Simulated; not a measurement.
# A ladder of settings on glassy CaAl2SiO6 (120 atoms), part 4 of 4

One fixed geometry of glassy CaAl2SiO6 (120 atoms) is solved on a ladder of settings. A setting counts as converged where the r.m.s. difference of forces stays under 1 % of the r.m.s. force.

Kohn-Sham DFT, PBE, PAW (set soft_2), plane waves.

The cell: 24 Al, 12 Ca, 72 O and 12 Si. The quench rate of 20 K/ps is many orders above laboratory rates. The starting topology of bonds comes from the classical model. Only the Γ point is sampled, in a cell whose shortest periodic width is 11 Å.

So far. Step 9 (A run with a doubtful setting): The fault in the input: a keyword of another program (scf.mixing_beta = 60). The fix is to take the foreign keyword out. Step 10 (With crystal.symmetry.detect = false and …): Forces differ from the reference by 12 meV/Å r.m.s., 1.00 % of their size; the pressure by -2.6 GPa. The program warns that the dispersion model switches parameters near this geometry, so part of the change in forces and pressure may be an artefact.

**13. Distances and neighbours**

Bonds and neighbours are counted at the geometry of the runs.

Density 3.05 g/cm³, 11.86 Å³ an atom.

Pair distribution functions g(r), in bins of 0.2 Å:

```
r (Å)  total   O-O  O-Al  O-Ca   O-Si  Al-Al  Al-Ca
 1.40   0.04  0.00  0.00  0.00   0.30   0.00   0.00
 1.60   1.77  0.00  1.79  0.00  11.16   0.00   0.00
 1.80   1.89  0.00  7.55  0.00   0.65   0.00   0.00
 2.00   0.24  0.00  1.01  0.00   0.00   0.00   0.00
 2.20   0.11  0.00  0.20  0.51   0.00   0.00   0.00
 2.40   0.73  0.40  0.12  4.64   0.00   0.00   0.00
 2.60   1.29  2.77  0.15  1.86   0.00   0.55   0.00
 2.80   1.14  2.45  0.21  0.93   0.25   1.01   0.00
 3.00   1.23  1.88  0.33  0.36   0.36   3.49   1.93
 3.20   1.09  0.88  0.74  0.70   0.70   2.90   2.25
 3.40   0.94  0.74  0.99  0.34   1.01   1.69   2.58
 3.60   0.94  0.63  1.06  0.96   1.22   0.45   2.57
 3.80   0.94  0.56  1.41  0.91   1.36   0.28   0.96
 4.00   1.12  0.67  1.61  1.10   1.67   0.50   1.12
 4.20   1.04  0.69  1.47  1.11   1.52   0.67   0.55
 4.40   1.08  0.88  1.50  1.05   1.31   0.70   0.30
 4.60   1.03  1.07  1.00  1.30   1.12   0.93   0.46
 4.80   0.95  1.15  0.77  1.28   0.54   0.93   0.51
 5.00   1.00  1.36  0.58  1.31   0.71   1.34   0.16
 5.20   0.97  1.26  0.73  0.92   0.73   1.24   0.51
 5.40   0.98  1.33  0.76  0.63   0.84   0.87   0.87
```

Bonds by pair of elements; cutoffs follow the first minimum of g(r), held within bounds set by covalent radii, and pairs that aren't listed don't count as bonded:

```
pair A-B  cutoff (Å)  bonds  mean length (Å)  spread (Å)  shortest (Å)  B about A  A about B
    O-Al        2.48    105             1.81       0.139          1.59       1.46       4.38
    O-Ca        2.93     74             2.49       0.168          2.26       1.03       6.17
    O-Si        2.12     48             1.61       0.057          1.49      0.667          4
```

How many atoms have how many bonded neighbours:

```
element  mean  2   3   4  5  6  7
     Al  4.38  0   0  16  7  1  0
     Ca  6.17  0   0   0  2  6  4
      O  3.15  8  46  17  1  0  0
     Si     4  0   0  12  0  0  0
```

Bond angles, per cent of each kind in bins of 5°:

```
angle (°)  O-Ca-O  O-Al-O  Al-O-Ca  O-Si-O  Al-O-Al
    50–55     0.5     0.0      0.0     0.0      0.0
    55–60     4.1     0.0      0.0     0.0      0.0
    60–65     6.2     0.0      0.0     0.0      0.0
    65–70     5.1     0.0      0.0     0.0      0.0
    70–75     6.2     1.1      1.1     0.0      0.0
    75–80     6.2     2.2      0.0     0.0      0.0
    80–85     7.2     6.1      4.4     0.0      0.0
    85–90     9.3     5.0      8.8     1.4      7.4
    90–95     8.2    10.5     16.5     1.4      3.7
   95–100     5.1    11.0      8.8     5.6      7.4
  100–105     1.6    13.3      7.7    19.4      3.7
  105–110     3.1    15.5     16.5    27.8      5.6
  110–115     4.6    10.5      7.7    25.0     13.0
  115–120     5.7     5.5      6.6     6.9      9.3
  120–125     3.1     6.1      7.7    11.1      9.3
  125–130     3.1     3.3      3.3     0.0      3.7
  130–135     2.6     1.7      3.3     1.4     14.8
  135–140     1.6     1.7      1.1     0.0      9.3
  140–145     4.6     0.0      2.2     0.0      1.8
  145–150     3.6     1.1      0.0     0.0      5.6
  150–155     3.6     0.6      1.1     0.0      3.7
  155–160     2.1     0.0      2.2     0.0      1.8
  160–165     0.0     1.7      1.1     0.0      0.0
  165–170     1.0     1.1      0.0     0.0      0.0
  170–175     1.0     1.1      0.0     0.0      0.0
  175–180     0.5     1.1      0.0     0.0      0.0
```

Bond angles (no mean is given where the spread exceeds 20°):

```
  angle  count  mean (°)  spread (°)
 O-Ca-O    194         -           -
 O-Al-O    181         -           -
Al-O-Ca     91       108        18.3
 O-Si-O     72       109         7.3
Al-O-Al     54       120        18.2
```

Oxygen atoms by the number of network formers (Si, P, Ge, B, Al, As, Ga) bound to them:

```
network formers bound to O  O atoms  per cent
                         0        0         0
                         1        8      11.1
                         2       48      66.7
                         3       15      20.8
                         4        1       1.4
```

Network units: each former by its oxygen neighbours and how many of them bridge to another former:

```
former  O neighbours  bridging O  atoms
    Si             4           2      1
    Si             4           3      4
    Si             4           4      7
    Al             4           3      2
    Al             4           4     14
    Al             5           5      7
    Al             6           6      1
```

Bond length by coordination (bonds to H left out):

```
element  coordination  atoms  mean bond length (Å)
     Al             4     16                  1.75
     Al             5      7                  1.87
     Al             6      1                  1.98
     Ca             5      2                  2.40
     Ca             6      6                  2.49
     Ca             7      4                  2.52
      O             2      8                  1.67
      O             3     46                  1.95
      O             4     17                  2.12
      O             5      1                  2.36
```

Rings of the network by King's shortest-path rule, up to 12 atoms, one path for each pair of neighbours; H, halogens, alkali and alkaline-earth atoms are left out, and the last column divides by all other atoms, bonded or not:

```
ring size (atoms)  rings  per network atom
                4      7             0.065
                6     15             0.139
                8     30             0.278
               10     28             0.259
               12     18             0.167
```

For some of the pairs, g(r) has its first main peak near 2.7 Å (O-O), 1.8 Å (O-Al), 2.4 Å (O-Ca), 1.6 Å (O-Si), 3.1 Å (Al-Al) and 3.3 Å (Al-Ca). By these cutoffs 67 % of Al atoms have 4, 50 % of Ca atoms have 6, 64 % of O atoms have 3 and all Si atoms have 4 bonded neighbours. 67 % of the oxygens bridge two formers (Si and Al) and 11 % are non-bridging; 21 % join three; 1 % join four. The commonest Al unit has 4 oxygens, 4 of them shared with other formers (14 of 24 atoms). Rings of 8 atoms are the most common (31 % of those counted); sizes run from 4 to 12, where the search stops.

Local excerpt of 10 atoms (numbers count through the whole input) about O105, which has 4 bonded neighbours where the commonest count for O is 3; x, y, z are measured from there.

```
 atom      x      y      z  distance (Å)  bonds  Löwdin charge (e)     Fx     Fy  Fz (eV/Å)
 O105   0.00   0.00   0.00          0.00      4              -1.04  -4.41   4.26       4.85
Si114   0.92  -0.83  -0.83          1.49      4               1.63   4.10  -3.66      -3.90
 Ca31   0.27   1.73   1.62          2.38      5               1.80   0.37   0.16       0.13
 Ca30  -0.66  -1.85   1.48          2.46      6               1.81  -0.52  -0.37      -0.59
  O51   0.30  -2.39  -0.58          2.48      3              -0.87   0.59  -0.11       1.33
 Ca36  -1.98   0.87  -1.30          2.52      6               1.76   0.24   0.64      -0.04
  O39   2.44  -0.70  -0.20          2.55      3              -0.88   0.23   0.15       0.84
  O53   0.72  -0.67  -2.38          2.57      2              -0.98  -0.28   1.37      -1.98
  O40  -2.80  -0.94   0.64          3.02      5              -0.99   1.11   0.35       0.01
  O90  -2.01   1.82   1.41          3.05      4              -0.98   1.63   1.60      -1.22
```

The column of bonds counts only the pairs O-Al within 2.48 Å, O-Ca within 2.93 Å, O-Si within 2.12 Å; other neighbours, such as metal atoms beside each other in a compound, aren't counted, and periodic images can show an atom twice.

**14. What came out**

```json
{
 "free energy per atom": "-694.5296 eV/atom",
 "pressure": "8.868 GPa",
 "r.m.s. force component": "1.249 eV/Å",
 "gap (highest filled to lowest empty level)": "3.454 eV",
 "wall time of the 8 DFT runs": "5.4 min"
}
```

Tightening the reference moves its forces by 0.052 % with a cutoff of 500 eV, within the tolerance. No finished run tests a denser k-mesh on its own, so convergence there is open. Of the other numerical variants, cutoff 350 eV (0.64 %) stays within 1 % of the reference. Crystal.symmetry.detect = false and hamiltonian.dispersion = "d4" (1.00 %) is in doubt, since the dispersion model switches parameters near this geometry. Among the changes of functional, dispersion, potentials or spin set against this reference that can be judged, functional HSE06 moves the forces most, by 152 meV/Å r.m.s. (12 %). Left aside here: crystal.symmetry.detect = false and hamiltonian.dispersion = "d4" (12 meV/Å). The gap changes by +1.64 eV with HSE06.

The highest filled and lowest empty levels differ by 3.45 eV (at Γ alone); a semilocal functional tends to put such gaps too low. In a disordered cell it changes from sample to sample, and tail or defect levels can set it. By these cutoffs 67 % of Al atoms have 4, 50 % of Ca atoms have 6, 64 % of O atoms have 3 and all Si atoms have 4 bonded neighbours. 67 % of the oxygens bridge two formers (Si and Al) and 11 % are non-bridging; 21 % join three; 1 % join four.

**Limits.** The force components of 1.2 eV/Å r.m.s. hold both thermal displacement and the mismatch between the potential that made the cell and DFT. The classical run held zero pressure, yet DFT finds 8.9 GPa in this frame, which points to a density or bond lengths far off those of this functional.

Calculation beside experiment:

```
             quantity  measured  this cell  difference             method of the measurement
nearest Si–O distance     1.6 Å     1.61 Å      +0.9 %  high-energy XRD, Gaussian fit to PDF
nearest Al–O distance    1.75 Å     1.77 Å      +1.1 %  high-energy XRD, Gaussian fit to PDF
 number of O about Al      3.95       4.38     +10.8 %  high-energy XRD, Gaussian fit to PDF
nearest Ca–O distance    2.34 Å     2.39 Å      +2.1 %  high-energy XRD, Gaussian fit to PDF
 number of O about Ca       5.3       6.17     +16.4 %  high-energy XRD, Gaussian fit to PDF
```

The cell differs from the measured distances by up to 2.1 % and neighbour counts by up to 16.4 %. Distances of this cell are positions of the first main peak of g(r), or bond means where the peak is narrow; means over all bonds within a cutoff lie farther out for broad shells. The network comes from the model that made the cell; DFT did not move the atoms, so distances and counts test that model. Our coordination numbers hang on a cutoff, and experiments count neighbours in their own ways.

Wall times in the study that this comes from, which may hold more runs than are used here (SCF and DOS, CaAl2SiO6, 120 atoms, k-mesh 1×1×1), all on 8 threads of Intel Xeon Platinum 8259CL at 2.50GHz (Skylake/Cascade Lake), shared host:

| level | cutoff | wall time |
| --- | --- | --- |
| PBE | 420 eV | 14 s |
| PBEsol | 420 eV | 13 s |
| PBE | 500 eV | 16 s |
| PBE | 350 eV | 11 s |
| HSE06 | 420 eV | 3.1 min |
| PBE+D3(BJ) | 420 eV | 13 s |
| PBE | 1240 eV | 60 s |
| PBE+D4 | 420 eV | 13 s |

[Logs are printed without paths, hosts, clocks, repeated set-up lines and the standing remarks that a program may print on its own settings, such as how far it seeks lower states.]

[Hosts, paths, dates, database ids (printed as entryN), source tags and the programs' standing remarks are cut or masked in the printed files.]
